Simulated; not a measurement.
# Photoemission of a SiC sheet with a substitutional Ni in every 18 sites, part 2 of 6

Aim: core-level components, unfolded bands and work function of a SiC sheet with a substitutional Ni in every 18 sites.

DFT, PBEsol, plane-wave PAW, default files, scalar-relativistic (the session's first sound run).

So far, gap on the path (eV): step 2 (the plain sheet) 2.51.

## (3) Relaxing the atoms

System of this step: Si9NiC8. The cell holds 18 atoms: 1 Ni, 9 Si and 8 C. Its edges and angles: a = 9.285 Å, b = 9.285 Å, c = 14.628 Å, α = 90.0°, β = 90.0°, γ = 120.0°. It derives from SiC. How the cell was made: modified sheet; atom substituted; group: Ni. Vacuum lies along c.

The cut or typed positions aren't at rest, and spectra shift with geometry, so the relaxation comes first. A dipole correction cancels the field between unlike faces.

input.yaml

```yaml
crystal:
  lattice:
    - [9.285, 0.0, 0.0]
    - [-4.6425, 8.0410458741, 0.0]
    - [0.0, 0.0, 14.6284496723]
  atoms:
    - { symbol: Ni, position: [0.555908416, 0.775724043, 0.521480392], spin: 1.0 }
    - { symbol: Si, position: [0.773738813, 0.221015646, 0.481870185] }
    - { symbol: C, position: [0.888394376, 0.111874751, 0.481601926] }
    - { symbol: C, position: [0.557890934, 0.443882836, 0.481533006] }
    - { symbol: Si, position: [0.10605633, 0.554896626, 0.481412358] }
    - { symbol: C, position: [0.889553276, 0.778447601, 0.481249618] }
    - { symbol: Si, position: [0.111641945, 0.889843698, 0.481182291] }
    - { symbol: C, position: [0.221166376, 0.775899141, 0.481171518] }
    - { symbol: Si, position: [0.778589448, 0.889172627, 0.480726347], spin: 0.3 }
    - { symbol: Si, position: [0.777894954, 0.555107109, 0.480515464] }
    - { symbol: Si, position: [0.444151651, 0.887934014, 0.480476087], spin: 0.3 }
    - { symbol: Si, position: [0.447603169, 0.560666049, 0.480015909], spin: 0.3 }
    - { symbol: C, position: [0.220092601, 0.112214056, 0.47944243] }
    - { symbol: Si, position: [0.445493156, 0.227169875, 0.479233882] }
    - { symbol: C, position: [0.223471876, 0.44440481, 0.479109528] }
    - { symbol: C, position: [0.556305046, 0.112702493, 0.478989686] }
    - { symbol: C, position: [0.890997522, 0.446436603, 0.478931737] }
    - { symbol: Si, position: [0.11132116, 0.220395083, 0.478519608] }
magnetization:
  spin_polarized: true
kpoints:
  mp_grid: { grid: [3, 3, 1] }
scf:
  occupations: { method: fermi_dirac, width: 0.03 }
  n_extra_bands: 14
hamiltonian:
  xc: pbesol
  pseudopotentials: { kind: paw }
output:
  forces: true
  write_potential: true
  volumetric_format: []
efield:
  axis: 3
  dipole_correction: true
relax:
  f_tol: 0.03
  max_steps: 45
```

Command:

```bash
$ dft run input.yaml --threads 4 --pin off --max-ram 14336MiB --backend cpu --events-out ev --progress --plain --runs-dir out
```

Numbers of over 12 decimals in the logs are rounded to 6 here.

What it wrote:

```text
Warning: the band count 57 (scf.n_extra_bands) hosts the net moment |M| = 1.9000 μB (N_el = 86) but caps the reachable moment at 2·n_bands − N_el = 28.0000 μB, below the 62 bands that the automatic rule leaves for it — a moment growing past the seed, or the majority channel's smearing tail, pins there with fewer empty majority states than that count leaves; raise or omit scf.n_extra_bands unless the cap is intended
[...]
Crystal: 18 atoms, lattice volume = 1092.176 Å³
Basis set: ecut = 420 eV, 21361 PW (Γ), exchange–correlation on 128×128×200 points (8 copies of the dense FFT grid, shifted against one another)
Bands: 57, of which v1, the nominal top of the filled ones, is band 43 counted from 1 (42 counted from 0)
Symmetry: 1 space group operations
k-points: 5 of 9 (time reversal used)
[...]
Starting moments: Σ|m| = 1.9 μB on 4 of 18 sites
[...]
SCF iter   1: F=—  HF=-13372.929919 eV  |F-HF|=—  |Δ(HF+E_count)|=         —  Δρ=3.55e-2 (↑3.55e-2 ↓3.50e-2)  dr2=7.85e1  dr2_m=1.84e-1  M=1.880 μB ∫|m|=1.937 μB  β_m=1.00  ethr=3.10e-3  p=0.000 e·Å  D=2.07e-7 V/Å  ΔV_dip=-0.00 eV  dr2_dipole=1.16e-2  V_vac-E_F(+/−)=7.03/7.03 eV  ⟨swp⟩=8.0  Hψ=3095  notcnv=0  defer=6
[...]
efield: sawtooth ramp at fractional position 0.9500 (placed from the atoms, in the widest stretch of the axis that holds none; the zero of the levels goes with the place), width 0.1000; the density the first Hamiltonian is built on has a dipole p = 0.000 e·Å; the dipole correction subtracts the counter field D = 2.07e-7 V/Å, which shifts the + side's vacuum level by -0.00 eV against the − side's; the planar-averaged density in the ramp window peaks in size at 1.3e-6 e/Å³
[...]
spin=Collinear: Resta preconditioning applied to the charge; magnetization (m = ρ↑ − ρ↓) channel mixes plain (no charge-response kernel on spin).
SCF iter   2: F=—  HF=-13355.111455 eV  |F-HF|=—  |Δ(HF+E_count)|=    1.78e1  Δρ=1.68e-2 (↑1.42e-2 ↓1.68e-2)  dr2=1.36e1  dr2_m=1.86e-1  M=1.775 μB ∫|m|=1.865 μB  β_m=1.00  ethr=3.10e-3  p=0.070 e·Å  D=1.15e-2 V/Å  ΔV_dip=-0.17 eV  dr2_dipole=5.45e-3  V_vac-E_F(+/−)=5.87/6.04 eV  ⟨swp⟩=5.1  Hψ=1515  notcnv=0  defer=69  κ⁻¹=1.0e0(r=1)
density mixer auto → broyden: gapped, with many states about μ (density of states about μ 0.39 of a free-electron gas's, 110 screened modes)
SCF iter   3: F=—  HF=-13357.280163 eV  |F-HF|=—  |Δ(HF+E_count)|=    2.17e0  Δρ=9.70e-3 (↑8.41e-3 ↓9.70e-3)  dr2=2.17e0  dr2_m=2.13e-2  M=1.993 μB ∫|m|=2.018 μB  β_m=1.00  ethr=3.10e-3  p=0.015 e·Å  D=2.52e-3 V/Å  ΔV_dip=-0.04 eV  dr2_dipole=1.43e-4  V_vac-E_F(+/−)=4.84/4.88 eV  ⟨swp⟩=5.3  Hψ=1313  notcnv=0  defer=55  κ⁻¹=1.8e-1(r=2)
[...]
SCF iter  13: F=-13359.805615 eV  HF=-13359.805615 eV  |F-HF|=2.03e-7  |Δ(HF+E_count)|=   2.35e-6  Δρ=7.67e-6 (↑3.06e-6 ↓7.67e-6)  dr2=8.15e-7  dr2_m=1.15e-7  M=1.891 μB ∫|m|=1.916 μB  ethr=2.01e-9  p=-0.052 e·Å  D=-8.57e-3 V/Å  ΔV_dip=0.13 eV  dr2_dipole=5.89e-11  V_vac-E_F(+/−)=4.32/4.20 eV  ⟨swp⟩=9.4  Hψ=4659  notcnv=0
SCF 1 converged in 13 iterations: F = -13359.805615 eV  dr2 = 8.15e-7
[...]
relax step   1: F+E_penalty+E_count = -13359.80561478 eV  Δ(F+E_penalty+E_count) = +0.000e0 eV  max|allowed force component| = 6.934e0 eV/Å  Δτ_max = 0.0000 Å  (13 SCF iters, dr2 threshold 2.25e-5 eV, accepted)
[...]
Starting moments: Σ|m| = 1.9 μB on 4 of 18 sites; this step starts from the density that it was given
[...]
iter 1 solved again at ethr=7.21e-4 eV; its pass at ethr=3.10e-3 eV (dr2=6.20e-1 eV) is discarded
SCF iter   1: F=—  HF=-13361.391320 eV  |F-HF|=—  |Δ(HF+E_count)|=         —  Δρ=8.11e-3 (↑6.37e-3 ↓8.11e-3)  dr2=6.29e-1  dr2_m=3.99e-1  M=1.970 μB ∫|m|=2.006 μB  β_m=1.00  ethr=7.21e-4  p=-0.052 e·Å  D=-8.57e-3 V/Å  ΔV_dip=0.13 eV  dr2_dipole=1.62e-3  V_vac-E_F(+/−)=4.16/4.03 eV  ⟨swp⟩=1.1  Hψ=2914  notcnv=0  defer=32
efield: sawtooth ramp at fractional position 0.9500 (handed on by an earlier solve), width 0.1000; the density the first Hamiltonian is built on has a dipole p = -0.052 e·Å; the dipole correction subtracts the counter field D = -8.57e-3 V/Å, which shifts the + side's vacuum level by +0.13 eV against the − side's; the planar-averaged density in the ramp window peaks in size at 1.5e-6 e/Å³
[...]
SCF iter   2: F=—  HF=-13361.461996 eV  |F-HF|=—  |Δ(HF+E_count)|=         —  Δρ=4.11e-3 (↑2.99e-3 ↓4.11e-3)  dr2=3.11e-1  dr2_m=5.27e-3  M=1.996 μB ∫|m|=2.030 μB  β_m=1.00  ethr=7.21e-4  p=-0.073 e·Å  D=-1.21e-2 V/Å  ΔV_dip=0.18 eV  dr2_dipole=1.54e-3  V_vac-E_F(+/−)=4.10/3.92 eV  ⟨swp⟩=2.9  Hψ=1013  notcnv=0  defer=48
[...]
SCF iter   9: F=-13361.544575 eV  HF=-13361.544572 eV  |F-HF|=3.21e-6  |Δ(HF+E_count)|=   7.84e-5  Δρ=1.52e-5 (↑1.11e-5 ↓1.52e-5)  dr2=6.24e-6  dr2_m=8.96e-8  M=1.997 μB ∫|m|=2.035 μB  ethr=3.93e-8  p=-0.038 e·Å  D=-6.32e-3 V/Å  ΔV_dip=0.09 eV  dr2_dipole=4.56e-8  V_vac-E_F(+/−)=4.10/4.00 eV  ⟨swp⟩=10.8  Hψ=5093  notcnv=0
SCF 2 converged in 9 iterations: F = -13361.544575 eV  dr2 = 6.24e-6
relax step   2: F+E_penalty+E_count = -13361.54457516 eV  Δ(F+E_penalty+E_count) = -1.739e0 eV  max|allowed force component| = 3.152e0 eV/Å  Δτ_max = 0.1944 Å  (9 SCF iters, dr2 threshold 1.00e-4 eV, accepted)
[...]
SCF iter  11: F=-13362.062218 eV  HF=-13362.062220 eV  |F-HF|=2.11e-6  |Δ(HF+E_count)|=   1.29e-7  Δρ=1.24e-5 (↑6.85e-6 ↓1.24e-5)  dr2=3.33e-6  dr2_m=9.74e-8  M=2.000 μB ∫|m|=2.039 μB  ethr=1.72e-8  p=-0.021 e·Å  D=-3.47e-3 V/Å  ΔV_dip=0.05 eV  dr2_dipole=2.82e-8  V_vac-E_F(+/−)=4.05/4.00 eV  ⟨swp⟩=10.6  Hψ=4567  notcnv=0
SCF 3 converged in 11 iterations: F = -13362.062218 eV  dr2 = 3.33e-6
[...]
relax step   3: F+E_penalty+E_count = -13362.06221790 eV  Δ(F+E_penalty+E_count) = -5.176e-1 eV  max|allowed force component| = 1.113e0 eV/Å  Δτ_max = 0.1947 Å  (11 SCF iters, dr2 threshold 1.00e-4 eV, accepted)
[...]
relax step   4: F+E_penalty+E_count = -13362.29440432 eV  Δ(F+E_penalty+E_count) = -2.322e-1 eV  max|allowed force component| = 9.746e-1 eV/Å  Δτ_max = 0.2000 Å  (9 SCF iters, dr2 threshold 1.00e-4 eV, accepted)
[...]
relax step   5: F+E_penalty+E_count = -13362.37799508 eV  Δ(F+E_penalty+E_count) = -8.359e-2 eV  max|allowed force component| = 1.249e-1 eV/Å  Δτ_max = 0.1764 Å  (9 SCF iters, dr2 threshold 1.00e-4 eV, accepted)
[...]
relax step   6: F+E_penalty+E_count = -13362.38531931 eV  Δ(F+E_penalty+E_count) = -7.324e-3 eV  max|allowed force component| = 6.412e-2 eV/Å  Δτ_max = 0.0505 Å  (13 SCF iters, dr2 threshold 9.74e-7 eV, accepted)
[...]
relax step   7: F+E_penalty+E_count = -13362.43430775 eV  Δ(F+E_penalty+E_count) = -4.899e-2 eV  max|allowed force component| = 2.371e-1 eV/Å  Δτ_max = 0.1453 Å  (15 SCF iters, accepted)
[...]
relax step   8: F+E_penalty+E_count = -13362.45132391 eV  Δ(F+E_penalty+E_count) = -1.702e-2 eV  max|allowed force component| = 1.126e-1 eV/Å  Δτ_max = 0.0716 Å  (11 SCF iters, dr2 threshold 1.48e-5 eV, accepted)
[...]
relax step   9: F+E_penalty+E_count = -13362.45854273 eV  Δ(F+E_penalty+E_count) = -7.219e-3 eV  max|allowed force component| = 4.224e-2 eV/Å  Δτ_max = 0.0281 Å  (11 SCF iters, dr2 threshold 2.86e-6 eV, accepted)
SCF iter   1: F=—  HF=-13362.459293 eV  |F-HF|=—  |Δ(HF+E_count)|=         —  Δρ=1.31e-4 (↑1.31e-4 ↓1.30e-4)  dr2=6.85e-4  dr2_m=1.99e-5  M=1.979 μB ∫|m|=2.039 μB  β_m=1.00  ethr=5.18e-6  p=0.078 e·Å  D=1.29e-2 V/Å  ΔV_dip=-0.19 eV  dr2_dipole=1.89e-5  V_vac-E_F(+/−)=4.04/4.23 eV  ⟨swp⟩=2.0  Hψ=1215  notcnv=0  defer=55
[...]
SCF iter   8: F=-13362.459128 eV  HF=-13362.459128 eV  |F-HF|=7.63e-9  |Δ(HF+E_count)|=   1.92e-8  Δρ=9.10e-7 (↑5.27e-7 ↓9.10e-7)  dr2=2.08e-8  dr2_m=6.24e-10  M=1.979 μB ∫|m|=2.040 μB  ethr=8.76e-11  p=0.075 e·Å  D=1.24e-2 V/Å  ΔV_dip=-0.18 eV  dr2_dipole=8.91e-11  V_vac-E_F(+/−)=4.04/4.22 eV  ⟨swp⟩=7.4  Hψ=3615  notcnv=0
SCF 10 converged in 8 iterations: F = -13362.459128 eV  dr2 = 2.08e-8
relax step  10: F+E_penalty+E_count = -13362.45912810 eV  Δ(F+E_penalty+E_count) = -5.854e-4 eV  max|allowed force component| = 2.159e-2 eV/Å  Δτ_max = 0.0071 Å  (8 SCF iters, accepted)
NSCF: frozen V_eff on 5 k-points
the band table was solved once a step of the walk had ended and its energy, with any forces and stress, was formed, with the checks that follow a solve (3749 applications of the Hamiltonian). They found nothing against the state; the energy, forces and stress were not computed again (output.eigenvalues in the input reference)
WARN: The output density's exchange-correlation potential varies sharply where the density is thin. Do not read a vacuum level from v_tot or v_xc, or from such a field of the output density. On a cell that repeats whose density bears no net charge and no dipole along the vacuum's axis use v_es (v_loc + v_h of the components); under efield.dipole_correction with no amplitude use v_es + v_field, which holds any externa [...]
SCF converged after 8 iterations
Stability not checked: this state was not tested for a lower state beside it, because the mixer in use, unlike msr1, does not test its closes by its own steps (another_mixer; see scf.mixing.algorithm and scf.lower_state_search)
Magnetization: 1.9792 μB (43.9896 up, 42.0104 down)
Absolute magnetization: 2.0432 μB (∫|ρ↑−ρ↓|, with the PAW one-centre terms)
[...]
Per-site moments (μB) at R_I (Å): [(0.472949, 0.882653), (0.00361053, 0.737732), (0.024706, 0.737732), (0.015323, 0.739141), (0.00423577, 0.736060), (0.040248, 0.731457), (0.00703564, 0.731449), (0.040268, 0.731449), (0.036464, 0.737088), (0.00424706, 0.736068), (0.036568, 0.737135), (0.038995, 0.743445), (0.00679414, 0.735713), (0.00554352, 0.735713), (0.015198, 0.739100), (0.024793, 0.737776), (0.0028209, 0.737454), (0.00552395, 0.735748)]
Free energy (F): -13362.459128 eV
[...]
Internal energy: -13362.456439 eV  (E = F + TS)
E sigma→0 (E₀):  -13362.457783 eV
Entropy (-TS):   -0.002690 eV (-0.149 meV/atom)
Fermi energy:    -1.483891 eV
Dipole field:    D = 0.012437 V/Å  (p = 0.075064 e·Å, saw-weighted, corrected)
Work function:   Φ+ = 4.0398 eV   Φ− = 4.2218 eV
Levels:          The Fermi level and band energies are counted from a zero that moves with the ramp; work functions are not
[...]
--- Forces (eV/Å), atoms counted from 1 ---
  atom   1  Ni    -0.00102580     0.00729391     0.00218862
  atom   2  Si    -0.00227549    -0.00766798     0.00001489
  atom   3  C      0.00347345     0.00246721    -0.00226644
  atom   4  C     -0.00138951     0.00471961     0.00369971
  atom   5  Si    -0.00739500    -0.01450094    -0.00875279
  atom   6  C      0.00130796     0.00566413     0.00128632
  atom   7  Si     0.00142786     0.02158631     0.00061858
  atom   8  C      0.00140431     0.00491634     0.00035086
  atom   9  Si     0.00561205    -0.01285591    -0.00304332
  atom  10  Si     0.00209739    -0.01384970    -0.00967333
  atom  11  Si    -0.00664193    -0.01534226    -0.00134121
  atom  12  Si    -0.00152994     0.00563221     0.00149051
  atom  13  C     -0.00251605    -0.00587640    -0.00480843
  atom  14  Si     0.00913407     0.00589888     0.00686825
  atom  15  C      0.00580223     0.00535845     0.00151261
  atom  16  C     -0.00042541     0.00142453    -0.00176521
  atom  17  C      0.00199744     0.00317677     0.00664409
  atom  18  Si    -0.00905994     0.00197427     0.00686532
  max |Σ_I F_I| component: 1.11e-4 eV/Å
--- Band table (eV; the first three rows and the last of 10) ---
  k-point 0 ↑: bands = [... 39 lower, -3.8824, -3.1609, -2.4450, -1.6320, -1.5557, -0.8370, 0.0135, 0.2134, ... 10 higher]
  k-point 1 ↑: bands = [... 39 lower, -3.4677, -3.1797, -2.8605, -1.9278, -1.6891, -1.1652, 0.0738, 0.3369, ... 10 higher]
  k-point 2 ↑: bands = [... 39 lower, -3.4836, -3.1746, -2.8707, -1.9621, -1.7452, -1.0146, 0.1644, 0.3223, ... 10 higher]
  k-point 4 ↓: bands = [... 39 lower, -3.3552, -3.0481, -2.7943, -1.3265, -1.1160, -0.7378, 0.4006, 0.4615, ... 10 higher]
--- Relaxed structure (10 steps of the walk, 10 accepted, 0 SCFs on fresh bases) ---
  F+E_penalty+E_count = -13362.45912810 eV   max|allowed force component| = 2.159e-2 eV/Å
  atoms:
    - { symbol: Ni, position: [0.552634, 0.772413, 0.571248] }
    - { symbol: Si, position: [0.776355, 0.219735, 0.479657] }
    - { symbol: C, position: [0.889407, 0.110393, 0.480859] }
    - { symbol: C, position: [0.556294, 0.446349, 0.471544] }
    - { symbol: Si, position: [0.109913, 0.556083, 0.473108] }
    - { symbol: C, position: [0.891479, 0.777925, 0.471934] }
    - { symbol: Si, position: [0.111842, 0.890832, 0.467665] }
    - { symbol: C, position: [0.219345, 0.777976, 0.471985] }
    - { symbol: Si, position: [0.790051, 0.890234, 0.505185] }
    - { symbol: Si, position: [0.779108, 0.556028, 0.473020] }
    - { symbol: Si, position: [0.433165, 0.890327, 0.505102] }
    - { symbol: Si, position: [0.446888, 0.560767, 0.477837] }
    - { symbol: C, position: [0.223016, 0.113113, 0.470211] }
    - { symbol: Si, position: [0.444793, 0.223264, 0.472084] }
    - { symbol: C, position: [0.223015, 0.446380, 0.471746] }
    - { symbol: C, position: [0.553947, 0.110437, 0.480706] }
    - { symbol: C, position: [0.887611, 0.442242, 0.471355] }
    - { symbol: Si, position: [0.111408, 0.223289, 0.472216] }
```

Wall time 5 min (4 threads of Arm Neoverse V1, shared host); peak memory 1.9 GiB.

Step by step:

```csv
step,energy less that of the first step (eV),largest force component (eV/Å)
1,0.0000,6.9345
2,-1.7390,3.1524
3,-2.2566,1.1126
4,-2.4888,0.9746
5,-2.5724,0.1249
6,-2.5797,0.0641
7,-2.6287,0.2371
8,-2.6457,0.1126
9,-2.6529,0.0422
10,-2.6535,0.0216
```

The atoms that moved most (Å):

```
atom      dx      dy      dz  length
 Ni1  -0.015  -0.027   0.728   0.729
Si11  -0.113   0.019   0.360   0.378
 Si9   0.101   0.009   0.358   0.372
 Si7  -0.003   0.008  -0.198   0.198
  C4  -0.026   0.020  -0.146   0.150
  C8  -0.027   0.017  -0.134   0.138
  C6   0.020  -0.004  -0.136   0.138
 C13   0.023   0.007  -0.135   0.137
```

Final coordinates:

```cif
data_structure
_symmetry_space_group_name_H-M 'P 1'
_symmetry_Int_Tables_number 1
_cell_length_a 9.2850
_cell_length_b 9.2850
_cell_length_c 14.6284
_cell_angle_alpha 90.000
_cell_angle_beta 90.000
_cell_angle_gamma 120.000
_cell_volume 1092.18
loop_
_atom_site_label
_atom_site_type_symbol
_atom_site_fract_x
_atom_site_fract_y
_atom_site_fract_z
_atom_site_occupancy
Ni1 Ni 0.55263 0.77241 0.57125 1
Si2 Si 0.77636 0.21973 0.47966 1
C3 C 0.88941 0.11039 0.48086 1
C4 C 0.55629 0.44635 0.47154 1
Si5 Si 0.10991 0.55608 0.47311 1
C6 C 0.89148 0.77793 0.47193 1
Si7 Si 0.11184 0.89083 0.46767 1
C8 C 0.21934 0.77798 0.47199 1
Si9 Si 0.79005 0.89023 0.50518 1
Si10 Si 0.77911 0.55603 0.47302 1
Si11 Si 0.43317 0.89033 0.50510 1
Si12 Si 0.44689 0.56077 0.47784 1
C13 C 0.22302 0.11311 0.47021 1
Si14 Si 0.44479 0.22326 0.47208 1
C15 C 0.22301 0.44638 0.47175 1
C16 C 0.55395 0.11044 0.48071 1
C17 C 0.88761 0.44224 0.47136 1
Si18 Si 0.11141 0.22329 0.47222 1
```

Numbers from this step:

```yaml
free_energy: -13362.4591 eV
energy_at_zero_smearing: -13362.4578 eV
smearing_term_ts: 0.002690 eV
fermi_energy: -1.484 eV
gap_by_band_count: 0.1708 eV
magnetization: 1.979 μB
absolute_magnetization: 2.043 μB
symmetry_operations: 1
work_function_upper_face: 4.040 eV
work_function_lower_face: 4.222 eV
```

The relaxation ends 147 meV an atom lower, with a largest force component of 0.022 eV/Å.

[end of part 2 of 6]

[Logs are printed without paths, hosts, clocks, repeated set-up lines and the standing remarks that a program may print on its own settings, such as how far it seeks lower states.]

[Hosts, paths, dates, database ids (printed as entryN), source tags and the programs' standing remarks are cut or masked in the printed files.]

[Maps of the electrostatic potential energy from the program leave out the sawtooth potential of an applied field or a dipole correction, so their vacuum need not be flat; work functions include it.]
